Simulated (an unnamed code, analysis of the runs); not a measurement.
# linear As chain: one bond drawn out, part 2 of 4

Wanted: the passage from contact to tunnelling in a linear As chain.

unnamed code; DFT PBE, plane waves, PAW; relaxation of a chain's period (the session's first sound run).

So far. Step 2 (Relaxing the period): The cell's length comes to 2.327 Å with no moment. Step 3 (The wire at its relaxed period): At the computed energy nearest the Fermi level there are 3 channels a spin, and the thermal average gives 3.00 G₀.

### 4. The open system, stretch of the bond -0.2 Å

This step: DFT PBE, plane waves, PAW; transmission of a junction in a chain (unnamed code).

System of this step: linear As chain. The cell holds 14 atoms: 14 As. Its edges and angles: a = 7.500 Å, b = 7.500 Å, c = 32.379 Å, α = 90.0°, β = 90.0°, γ = 90.0°. Vacuum lies along a and b. The structure's axis is c.

The cell is now read as a scatterer between two semi-infinite leads, named by two sites one period apart. The scattering states in its self-consistent potential are matched to the leads' states at each energy. One point across is taken, as for a wire in vacuum.

Input file input.yaml:

```yaml
crystal:
  lattice:
    - [7.5, 0.0, 0.0]
    - [0.0, 7.5, 0.0]
    - [0.0, 0.0, 32.378866525]
  atoms:
    - { symbol: As, position: [0.5, 0.5, 0.0] }
    - { symbol: As, position: [0.5, 0.5, 0.071869776] }
    - { symbol: As, position: [0.5, 0.5, 0.143739553] }
    - { symbol: As, position: [0.5, 0.5, 0.215609329] }
    - { symbol: As, position: [0.5, 0.5, 0.287479105] }
    - { symbol: As, position: [0.5, 0.5, 0.359348882] }
    - { symbol: As, position: [0.5, 0.5, 0.431218658] }
    - { symbol: As, position: [0.5, 0.5, 0.496911566] }
    - { symbol: As, position: [0.5, 0.5, 0.568781342] }
    - { symbol: As, position: [0.5, 0.5, 0.640651118] }
    - { symbol: As, position: [0.5, 0.5, 0.712520895] }
    - { symbol: As, position: [0.5, 0.5, 0.784390671] }
    - { symbol: As, position: [0.5, 0.5, 0.856260447] }
    - { symbol: As, position: [0.5, 0.5, 0.928130224] }
kpoints:
  mp_grid: { grid: [1, 1, 4] }
scf:
  occupations: { method: fermi_dirac, width: 0.05 }
hamiltonian:
  xc: pbe
output:
  transmission:
    e_range: [-2, 2]
    de: 0.035
    kmesh: [1, 1]
    reduced_basis: true
    leads: [[13, 0]]
  dos: { projected: true, e_range: [-4, 3] }
  write_potential: true
  write_density: true
  volumetric_format: npy
```

Launch:

```console
> dft run input.yaml --threads 4 --pin off --max-ram 8192MiB --backend cpu --events-out ev --progress --plain --runs-dir out
```

Numbers of over 12 decimals in the logs are rounded to 6 here.

The program printed:

```text
[...]
Crystal: 14 atoms, lattice volume = 1821.311 Å³
Basis set: ecut = 420 eV, 35589 PW (Γ)
Bands: 126, of which v1, the nominal top of the filled ones, is band 105 counted from 1 (104 counted from 0)
Symmetry: 16 space group operations
[...]
k-points: 3 of 4
[...]
SCF iter   1: F=—  HF=-67970.316414 eV  |F-HF|=—  |Δ(HF+E_count)|=         —  Δρ=1.40e-3  dr2=8.38e-2  ethr=1.77e-3  ⟨swp⟩=5.0  Hψ=1230  notcnv=0  defer=6
[...]
SCF iter   7: F=-67970.314394 eV  HF=-67970.314394 eV  |F-HF|=1.54e-7  |Δ(HF+E_count)|=   8.75e-7  Δρ=1.87e-6  dr2=4.91e-8  ethr=4.76e-11  ⟨swp⟩=10.0  Hψ=1347  notcnv=0
SCF 1 converged in 7 iterations: F = -67970.314394 eV  dr2 = 4.91e-8
[...]
transmission: 40 of 240 steps passed
transmission: 80 of 240 steps passed
[...]
transmission: 240 of 240 steps passed
WARN: The output density's exchange-correlation potential varies sharply where the density is thin. Do not read a vacuum level from v_tot or v_xc, or from such a field of the output density. On a cell that repeats whose density bears no net charge and no dipole along the vacuum's axis use v_es (v_loc + v_h of the components); under efield.dipole_correction with no amplitude use v_es + v_field, which holds any externa [...]
SCF converged after 7 iterations
Free energy (F): -67970.314394 eV
[...]
Internal energy: -67970.249136 eV  (E = F + TS)
E sigma→0 (E₀):  -67970.281765 eV
Entropy (-TS):   -0.065258 eV (-4.661 meV/atom)
Fermi energy:    -2.665725 eV
[...]
--- Band table (eV) ---
  k-point 0: bands = [... 101 lower, -3.6173, -3.5755, -2.7489, -2.7489, -2.6930, -2.6930, -1.6314, -1.6314, ... 17 higher]
  k-point 1: bands = [... 101 lower, -3.4481, -3.0018, -2.9763, -2.9763, -2.4530, -2.4530, -1.8836, -1.8836, ... 17 higher]
  k-point 2: bands = [... 101 lower, -3.2576, -3.1826, -3.1826, -2.4162, -2.2631, -2.2114, -2.2114, -2.1337, ... 17 higher]
--- Transmission ---
  basis      : 497 plane waves across, 40 finite elements along
  points     : 1, standing for a mesh of 1 x 1
[...]
crystal 0  : As1, at the sites [13, 0], period 2.3271 Å, over 32.58 Å; its Hamiltonian steps by up to 11.9 meV
[...]
filled         : 9.4 meV under the level at which it is neutral
    channels       : 3.000000e0 a spin
[...]
junction   : crystal 0 to crystal 0, -0.47 to 29.59 Å
    transmission   : 2.912270e0 a spin
    error estimate : 4.354823e-4 a spin from the reduction of the transverse basis, at the most 6.472872e-4 at -1.965000 eV
    conductance    : 4.0108e14 S/m² at 300 K (4.0108e14 on every other energy)
    error estimate : 0.0 % from the energy spacing and 0.0 % from band edges of the leads and from resonances (wavevectors taken as independent; lower de), 0.0 % from the reduction of the transverse basis, 0.0 % from the steps of its leads' Hamiltonians or their offsets (lay more layers), 0.0 % from the distance to neutral
    resistance     : 7.3339e-5 Ω µm² beyond half of each lead's own
```

Elapsed: 11 s, on 4 threads of AMD EPYC 9R45, shared host; peak memory 3.4 GiB.

This step gave:

```
energy at zero smearing                                      : -67970.2818 eV
transmission at the energy nearest the Fermi level, one spin : 2.912
step of the lead's Hamiltonian                               : 11.9 meV
conductance of the junction                                  : 2.912 G₀
```

Table of transmission, one spin by energy, zero at the Fermi level:

| energy (eV) | transmission, one spin |
| --- | --- |
| -2.000 | 2.17 |
| -1.895 | 2.36 |
| -1.790 | 2.47 |
| -1.685 | 2.55 |
| -1.615 | 2.59 |
| -1.510 | 2.63 |
| -1.405 | 2.66 |
| -1.300 | 2.69 |
| -1.195 | 2.70 |
| -1.090 | 2.71 |
| -0.985 | 2.73 |
| -0.915 | 2.74 |
| -0.810 | 2.77 |
| -0.705 | 2.80 |
| -0.600 | 2.83 |
| -0.495 | 2.86 |
| -0.390 | 2.88 |
| -0.285 | 2.90 |
| -0.215 | 2.91 |
| -0.110 | 2.91 |
| -0.075 | 2.91 |
| -0.005 | 2.91 |
| 0.100 | 2.91 |
| 0.205 | 2.90 |
| 0.310 | 2.89 |
| 0.415 | 2.88 |
| 0.485 | 2.88 |
| 0.590 | 2.87 |
| 0.695 | 2.87 |
| 0.800 | 2.86 |
| 0.905 | 2.86 |
| 1.010 | 2.86 |
| 1.115 | 2.86 |
| 1.185 | 2.86 |
| 1.290 | 2.86 |
| 1.395 | 2.86 |
| 1.500 | 2.85 |
| 1.605 | 2.85 |
| 1.710 | 2.84 |
| 1.815 | 2.83 |
| 1.885 | 2.82 |

The open channels of the lead, one spin stays at 3 for energy from -2 to 1.99 eV.

Projected DOS an atom over height of the atomic layer and energy from the Fermi level. Layers: As As As As As As As As As As As As As As (hydrogen named only where alone); broadened by a Gaussian of 0.15 eV, since few k-points sample the long cell.

Ten even steps from '0' (0.09 states/eV) to '9' (2.95 states/eV), each cell a mean:
```
11121111211122
11111111111111
21122112211211
21121111211211
12112112112111
12122112212122
21212112121211
21212112121222
21212112121222
22213113122222
13223113223133
33233113323322
43353223533433
44652222564455
67643443467666
22224994222222
00001331000000
00000000000000
00000000000000
00000000000000
00000000000000
00000000000000
```
Columns: height of the atomic layer (Å) from 2.33 to 32.4; rows upwards: energy from the Fermi level (eV) from -3.98 to 1.47.

By hand: the program gives 4.0108 × 10^14 S/m² over the cell's cross-section of 56.25 Å² = 5.625 × 10^-19 m², so one cell conducts 2.256 × 10^-4 S. Divided by G0 = 2e²/h = 7.748 × 10^-5 S this is 2.91 G0, a resistance of 4.43 kΩ.

The conductance is 2.91 G₀, with 3 channels a spin open in the lead. The lead's Hamiltonian steps by 11.9 meV, which the program lets pass, though it counts in the error estimate.

### 5. Transmission between the leads, stretch of the bond 0.3 Å

The bond is now opened by 0.3 Å, the other bonds kept.

The cell differs from the one that the last finished run ended in (c 32.379 → 32.879 Å).

input.yaml, the sections that differ from step 4:

```yaml
crystal:
  lattice:
    - [7.5, 0.0, 0.0]
    - [0.0, 7.5, 0.0]
    - [0.0, 0.0, 32.878866525]
  atoms:
    - { symbol: As, position: [0.5, 0.5, 0.0] }
    - { symbol: As, position: [0.5, 0.5, 0.070776828] }
    - { symbol: As, position: [0.5, 0.5, 0.141553657] }
    - { symbol: As, position: [0.5, 0.5, 0.212330485] }
    - { symbol: As, position: [0.5, 0.5, 0.283107314] }
    - { symbol: As, position: [0.5, 0.5, 0.353884142] }
    - { symbol: As, position: [0.5, 0.5, 0.424660971] }
    - { symbol: As, position: [0.5, 0.5, 0.504562201] }
    - { symbol: As, position: [0.5, 0.5, 0.575339029] }
    - { symbol: As, position: [0.5, 0.5, 0.646115858] }
    - { symbol: As, position: [0.5, 0.5, 0.716892686] }
    - { symbol: As, position: [0.5, 0.5, 0.787669515] }
    - { symbol: As, position: [0.5, 0.5, 0.858446343] }
    - { symbol: As, position: [0.5, 0.5, 0.929223172] }
# kpoints, scf, hamiltonian, output: as in step 4
```

The program printed:

```text
[...]
Crystal: 14 atoms, lattice volume = 1849.436 Å³
Basis set: ecut = 420 eV, 36205 PW (Γ)
Bands: 126, of which v1, the nominal top of the filled ones, is band 105 counted from 1 (104 counted from 0)
Symmetry: 16 space group operations
[...]
k-points: 3 of 4
[...]
SCF iter   1: F=—  HF=-67970.391144 eV  |F-HF|=—  |Δ(HF+E_count)|=         —  Δρ=1.69e-3  dr2=2.42e-1  ethr=1.77e-3  ⟨swp⟩=5.0  Hψ=1222  notcnv=0  defer=5
[...]
SCF iter   7: F=-67970.372696 eV  HF=-67970.372696 eV  |F-HF|=1.14e-7  |Δ(HF+E_count)|=   1.02e-6  Δρ=1.92e-6  dr2=6.53e-8  ethr=4.76e-11  ⟨swp⟩=10.3  Hψ=1355  notcnv=0
SCF 1 converged in 7 iterations: F = -67970.372696 eV  dr2 = 6.53e-8
[...]
transmission: 41 of 246 steps passed
transmission: 82 of 246 steps passed
[...]
transmission: 246 of 246 steps passed
[...]
SCF converged after 7 iterations
Free energy (F): -67970.372696 eV
[...]
Internal energy: -67970.290089 eV  (E = F + TS)
E sigma→0 (E₀):  -67970.331393 eV
Entropy (-TS):   -0.082606 eV (-5.900 meV/atom)
Fermi energy:    -2.714980 eV
[...]
--- Band table (eV) ---
  k-point 0: bands = [... 101 lower, -3.5881, -3.5881, -2.7995, -2.7995, -2.7084, -2.7084, -1.7401, -1.7401, ... 17 higher]
  k-point 1: bands = [... 101 lower, -3.4497, -3.2076, -2.9961, -2.9961, -2.4997, -2.4997, -1.9551, -1.9551, ... 17 higher]
  k-point 2: bands = [... 101 lower, -3.2924, -3.1699, -3.1699, -2.6802, -2.4546, -2.2934, -2.2934, -2.1683, ... 17 higher]
--- Transmission ---
  basis      : 497 plane waves across, 41 finite elements along
  points     : 1, standing for a mesh of 1 x 1
[...]
filled         : 9.8 meV over the level at which it is neutral
    channels       : 3.000000e0 a spin
[...]
junction   : crystal 0 to crystal 0, -0.47 to 30.09 Å
    transmission   : 2.765842e0 a spin
[...]
conductance    : 3.8078e14 S/m² at 300 K (3.8076e14 on every other energy)
[...]
resistance     : 2.0631e-4 Ω µm² beyond half of each lead's own
```

Elapsed: 13 s, on 4 threads; peak memory 3.4 GiB; 50 s of CPU time.

Numbers from this step:

```yaml
energy_at_zero_smearing: -67970.3314 eV
transmission_at_the_energy_nearest_the_fermi_level_one_spin: 2.766
step_of_the_lead_s_hamiltonian: 25 meV
conductance_of_the_junction: 2.764 G₀
```

The transmission, one spin by energy, zero at the Fermi level:

energy (eV), transmission, one spin and a bar from the least value:
```
   -2.000       1.62 
   -1.790       1.96 #########
   -1.615       2.13 #############
   -1.405       2.28 #################
   -1.195       2.34 ###################
   -0.985       2.35 ###################
   -0.810       2.40 ####################
   -0.600       2.52 ########################
   -0.390       2.67 ###########################
   -0.215       2.74 #############################
   -0.040       2.77 ##############################
   -0.005       2.77 ##############################
    0.205       2.74 #############################
    0.415       2.69 ############################
    0.590       2.66 ###########################
    0.800       2.65 ###########################
    1.010       2.66 ###########################
    1.185       2.66 ###########################
    1.395       2.65 ###########################
    1.605       2.63 ##########################
    1.815       2.59 #########################
```

Projected DOS an atom over height of the atomic layer and energy from the Fermi level. Layers: As As As As As As As As As As As As As As (hydrogen named only where alone); broadened by a Gaussian of 0.15 eV, since few k-points sample the long cell.

Ten even steps from '_' (0.08 states/eV) to '@' (2.24 states/eV), each cell a mean:
```
----....--------....----....
::::....::::::::....::::....
..----..::----::..----..----
..::--..::----::..--::..::::
::..::::..----..::::..::....
--..--::::----::::--..--::::
::--::--..----..--::--::::::
::--..--..====..--..--::::::
::--::==..====..==::--::----
--::----::====::----::------
==..++::--++++--::++..==----
--==++::==++++==::++==--====
++**==--##++++##--==**++====
##**++%%@@++++@@%%++**##****
%%%%@@@@##----##@@@@%%%%%%%%
------::..____..::----------
____________________________
____________________________
____________________________
____________________________
____________________________
____________________________
```
Columns: height of the atomic layer (Å) from 2.33 to 32.9 (not evenly spaced); rows upwards: energy from the Fermi level (eV) from -3.98 to 1.47.

The conductance is 2.76 G₀, with 3 channels a spin open in the lead. The conductance is 0.95 times that of the last run that gave one. The lead's Hamiltonian steps by 25.0 meV, which the program calls too much for a lead.

### 6. Landauer integrals

This step: Landauer integrals over the computed T(E), interpolated linearly between its energies (analysis of the runs above).

Conductance and thermopower are moments of T(E) over the thermal window; sliding the window along E stands for a gate that leaves T(E) rigid.

This step gave:

```yaml
conductance_at_300_k_interpolated_from_t_e: 2.764 G₀
thermopower_at_300_k: 0.1118 μV/K
lorenz_number_over_l0: 0.9979
```

T(E) held rigid; rough near sharp steps of T(E). Conductance at 300 K against shift of the leads' level:

| shift of the leads' level (eV) | conductance at 300 K (G₀) |
| --- | --- |
| -1.65 | 2.10 |
| -1.55 | 2.18 |
| -1.45 | 2.25 |
| -1.40 | 2.28 |
| -1.30 | 2.32 |
| -1.20 | 2.34 |
| -1.10 | 2.34 |
| -1.05 | 2.34 |
| -0.95 | 2.36 |
| -0.85 | 2.38 |
| -0.75 | 2.43 |
| -0.65 | 2.49 |
| -0.60 | 2.53 |
| -0.50 | 2.60 |
| -0.40 | 2.66 |
| -0.30 | 2.71 |
| -0.20 | 2.75 |
| -0.15 | 2.76 |
| -0.05 | 2.76 |
| 0.05 | 2.76 |
| 0.15 | 2.75 |
| 0.20 | 2.74 |
| 0.30 | 2.71 |
| 0.40 | 2.69 |
| 0.50 | 2.67 |
| 0.60 | 2.66 |
| 0.65 | 2.66 |
| 0.75 | 2.65 |
| 0.85 | 2.65 |
| 0.95 | 2.66 |
| 1.05 | 2.66 |
| 1.10 | 2.66 |
| 1.20 | 2.66 |
| 1.30 | 2.66 |
| 1.40 | 2.65 |
| 1.45 | 2.65 |
| 1.55 | 2.63 |
| 1.65 | 2.62 |

T(E) held rigid; rough near sharp steps of T(E). Table of thermopower at 300 K by shift of the leads' level:

| shift of the leads' level (eV) | thermopower at 300 K (μV/K) |
| --- | --- |
| -1.65 | -3.26 |
| -1.55 | -2.64 |
| -1.45 | -1.93 |
| -1.40 | -1.55 |
| -1.30 | -0.819 |
| -1.20 | -0.315 |
| -1.10 | -0.162 |
| -1.05 | -0.225 |
| -0.95 | -0.584 |
| -0.85 | -1.12 |
| -0.75 | -1.64 |
| -0.65 | -1.98 |
| -0.60 | -2.04 |
| -0.50 | -1.95 |
| -0.40 | -1.61 |
| -0.30 | -1.14 |
| -0.20 | -0.667 |
| -0.15 | -0.444 |
| -0.05 | -0.0535 |
| 0.05 | 0.256 |
| 0.15 | 0.473 |
| 0.20 | 0.543 |
| 0.30 | 0.603 |
| 0.40 | 0.559 |
| 0.50 | 0.437 |
| 0.60 | 0.275 |
| 0.65 | 0.192 |
| 0.75 | 0.0455 |
| 0.85 | -0.0530 |
| 0.95 | -0.0917 |
| 1.05 | -0.0721 |
| 1.10 | -0.0444 |
| 1.20 | 0.0368 |
| 1.30 | 0.137 |
| 1.40 | 0.237 |
| 1.45 | 0.283 |
| 1.55 | 0.361 |
| 1.65 | 0.415 |

The two levels move by half the bias each and T(E) is held rigid. Table of current from the zero-bias T(E) by bias:

| bias (V) | current from the zero-bias T(E) (μA) |
| --- | --- |
| 0.000 | 0 |
| 0.100 | 21.4 |
| 0.200 | 42.8 |
| 0.300 | 64.2 |
| 0.400 | 85.4 |
| 0.500 | 107 |
| 0.600 | 128 |
| 0.700 | 149 |
| 0.800 | 169 |
| 0.900 | 190 |
| 1.000 | 211 |
| 1.100 | 231 |
| 1.200 | 251 |
| 1.300 | 271 |
| 1.400 | 291 |
| 1.500 | 311 |
| 1.600 | 330 |
| 1.700 | 350 |
| 1.800 | 369 |
| 1.900 | 389 |
| 2.000 | 408 |

By hand, Mott's formula: S = −(π²k²T/3e) d ln T/dE, and π²k²T/3e = 7.33 μV/K × eV at 300 K. The computed T is 2.77 at -0.075 eV and 2.76 at +0.065 eV, so d ln T/dE ≈ -0.0141 per eV and S ≈ 0.103 μV/K, against 0.112 from the integrals.

The thermopower is 0.112 μV/K. The Lorenz ratio is 1.00, where the Wiedemann-Franz law gives 1. Moving the level by up to 0.1 eV either way gives -0.24 to 0.38 μV/K.

### 7. The open system, stretch of the bond 0.7 Å

This step: DFT PBE, plane waves, PAW; transmission of a junction in a chain (unnamed code).

The bond is now opened by 0.7 Å, the other bonds kept.

The cell differs from the one that the last finished run ended in (c 32.879 → 33.279 Å).

input.yaml, the sections that differ from step 5:

```yaml
crystal:
  lattice:
    - [7.5, 0.0, 0.0]
    - [0.0, 7.5, 0.0]
    - [0.0, 0.0, 33.278866525]
  atoms:
    - { symbol: As, position: [0.5, 0.5, 0.0] }
    - { symbol: As, position: [0.5, 0.5, 0.069926116] }
    - { symbol: As, position: [0.5, 0.5, 0.139852233] }
    - { symbol: As, position: [0.5, 0.5, 0.209778349] }
    - { symbol: As, position: [0.5, 0.5, 0.279704466] }
    - { symbol: As, position: [0.5, 0.5, 0.349630582] }
    - { symbol: As, position: [0.5, 0.5, 0.419556698] }
    - { symbol: As, position: [0.5, 0.5, 0.510517185] }
    - { symbol: As, position: [0.5, 0.5, 0.580443302] }
    - { symbol: As, position: [0.5, 0.5, 0.650369418] }
    - { symbol: As, position: [0.5, 0.5, 0.720295534] }
    - { symbol: As, position: [0.5, 0.5, 0.790221651] }
    - { symbol: As, position: [0.5, 0.5, 0.860147767] }
    - { symbol: As, position: [0.5, 0.5, 0.930073884] }
# kpoints, scf, hamiltonian, output: as in step 5
```

The program printed:

```text
[...]
Crystal: 14 atoms, lattice volume = 1871.936 Å³
Basis set: ecut = 420 eV, 36599 PW (Γ)
Bands: 126, of which v1, the nominal top of the filled ones, is band 105 counted from 1 (104 counted from 0)
Symmetry: 16 space group operations
[...]
k-points: 3 of 4
[...]
basis      : 497 plane waves across, 42 finite elements along
  points     : 1, standing for a mesh of 1 x 1
[...]
filled         : 10.0 meV under the level at which it is neutral
    channels       : 3.000000e0 a spin
[...]
junction   : crystal 0 to crystal 0, -0.47 to 30.49 Å
    transmission   : 1.856581e0 a spin
[...]
conductance    : 2.5508e14 S/m² at 300 K (2.5504e14 on every other energy)
[...]
resistance     : 1.5004e-3 Ω µm² beyond half of each lead's own
[key lines of the parts left out:]
SCF converged after 8 iterations
Free energy (F): -67970.139754 eV
Fermi energy:    -2.742511 eV
```

The job ended after 13 s (4 threads; peak memory 3.4 GiB; 48 s of CPU time).

Transmission, one spin against energy, zero at the Fermi level:

| energy (eV) | transmission, one spin |
| --- | --- |
| -2.00 | 0.725 |
| -1.90 | 0.788 |
| -1.79 | 0.842 |
| -1.69 | 0.895 |
| -1.58 | 0.955 |
| -1.48 | 1.02 |
| -1.37 | 1.09 |
| -1.23 | 1.13 |
| -1.12 | 1.14 |
| -1.02 | 1.13 |
| -0.92 | 1.13 |
| -0.81 | 1.15 |
| -0.70 | 1.20 |
| -0.60 | 1.28 |
| -0.49 | 1.40 |
| -0.39 | 1.53 |
| -0.28 | 1.67 |
| -0.18 | 1.78 |
| -0.07 | 1.85 |
| -0.01 | 1.86 |
| 0.07 | 1.85 |
| 0.17 | 1.80 |
| 0.28 | 1.74 |
| 0.38 | 1.68 |
| 0.48 | 1.63 |
| 0.59 | 1.61 |
| 0.69 | 1.59 |
| 0.80 | 1.60 |
| 0.91 | 1.61 |
| 1.01 | 1.63 |
| 1.11 | 1.64 |
| 1.22 | 1.65 |
| 1.36 | 1.64 |
| 1.47 | 1.62 |
| 1.57 | 1.60 |
| 1.68 | 1.57 |
| 1.78 | 1.54 |
| 1.89 | 1.51 |
| 1.99 | 1.49 |

The conductance is 1.85 G₀, with 3 channels a spin open in the lead. The conductance is 0.67 times that of the last run that gave one. The lead's Hamiltonian steps by 56.8 meV, which the program calls too much for a lead.

[end of part 2 of 4]

[Logs are printed without paths, hosts, clocks, repeated set-up lines and the standing remarks that a program may print on its own settings, such as how far it seeks lower states.]

[Hosts, paths, dates, database ids (printed as entryN), source tags and the programs' standing remarks are cut or masked in the printed files.]
